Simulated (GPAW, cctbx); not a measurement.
# By hand: from a DFT structure factor to an extinction distance in BaPbO3

BaPbO3, Pm-3m (no. 221), a = 4.3475 Å, b = 4.3475 Å, c = 4.3475 Å, α = 90.00°, β = 90.00°, γ = 90.00°.

| atom | mult. | x | y | z |
| --- | --- | --- | --- | --- |
| Pb1 | 1 | 1/2 | 1/2 | 1/2 |
| Ba1 | 1 | 0 | 0 | 0 |
| O1 | 3 | 0 | 1/2 | 1/2 |

The structure was built from the perovskite structure type, with a starting volume within about 10 % of a database entry's, and then relaxed; it need not be the stable form.

A DFT run (GPAW, PBE, 550 eV, 4×4×4 k-points, Fermi–Dirac width 0.05 eV) gives the static X-ray structure factor of 111 as 7.246 e for the conventional cell; superposed free atoms give 8.121 e. **Problem.** Find the Fourier component V of the crystal potential and the two-beam extinction distance at 200 kV in both cases.

**1. Geometry**

The cell volume is Ω = 82.17 Å³ and d(111) = 2.5100 Å, so g = 1/d = 0.3984 Å⁻¹.

**2. The nuclei**

Electrons feel nuclei as well as electrons, so the nuclear charges are summed with the same phases.

Phase sums Σ exp(2πi h·x), turned so that the total is real and positive: Pb +1.000, Ba -1.000, O -3.000. Then F_Z = 82 × (+1.000) + 56 × (-1.000) + 8 × (-3.000) = 2.00 e. The electron term has the same sign for this reflection.

**3. Mott–Bethe**

Poisson's equation, term by term, gives V = (e/4πε₀)(F_Z − F)/(πΩg²), with e/4πε₀ = 14.3996 V Å.

The prefactor is 14.3996 × 2.5100²/(π × 82.17) = 0.35143 V per electron. Free atoms: (2.00 − 8.121) × 0.35143 = -2.151 V. Crystal: (2.00 − 7.246) × 0.35143 = -1.844 V. F changes by -10.77 % and V by -14.3 %: the same 0.88 e is measured against F_Z − F = -6.1 e in place of F = 8.1 e.

**4. Extinction distance**

In the two-beam case ξ = 1/(λU) with U = 2γm₀eV/h², that is ξ = 150.41 V Å²/(γλV).

At 200 kV, λ = 0.02508 Å and γ = 1.3914. Free atoms: ξ = 2004 Å. Crystal: ξ = 2338 Å. The thickness fringes go as sin²(πt/ξ), so the two patterns slip by a quarter of a period when t|1/ξ₁ − 1/ξ₀| = 1/4, at t ≈ 350 nm. Thermal motion, absorption and many-beam coupling, left out here, change a real pattern.

**5. Answer**

V(111) is -1.84 V against -2.15 V, and ξ is 2338 against 2004 Å. Limits: static atoms, two beams.

Measured cost of the runs behind these results (BaPbO3), on shared hosts:

| program | run | level | atoms | k-mesh | cutoff | hardware | wall time |
| --- | --- | --- | --- | --- | --- | --- | --- |
| GPAW | relaxation | PBE | 5 | 3×3×3 | 900 eV | 4 MPI ranks of Intel Xeon Platinum 8375C at 2.90GHz (Ice Lake) | 20 s |
| GPAW | SCF and density | PBE | 5 | 4×4×4 | 550 eV | 4 MPI ranks of Intel Xeon Platinum 8375C at 2.90GHz (Ice Lake) | 7.6 s |
| cctbx | structure factors | – | – | – | – | 1 thread of Intel Xeon Platinum 8375C at 2.90GHz (Ice Lake) | 0.22 s |

Each time is that of one step. Some steps read the files of earlier runs, which need not all be listed here.
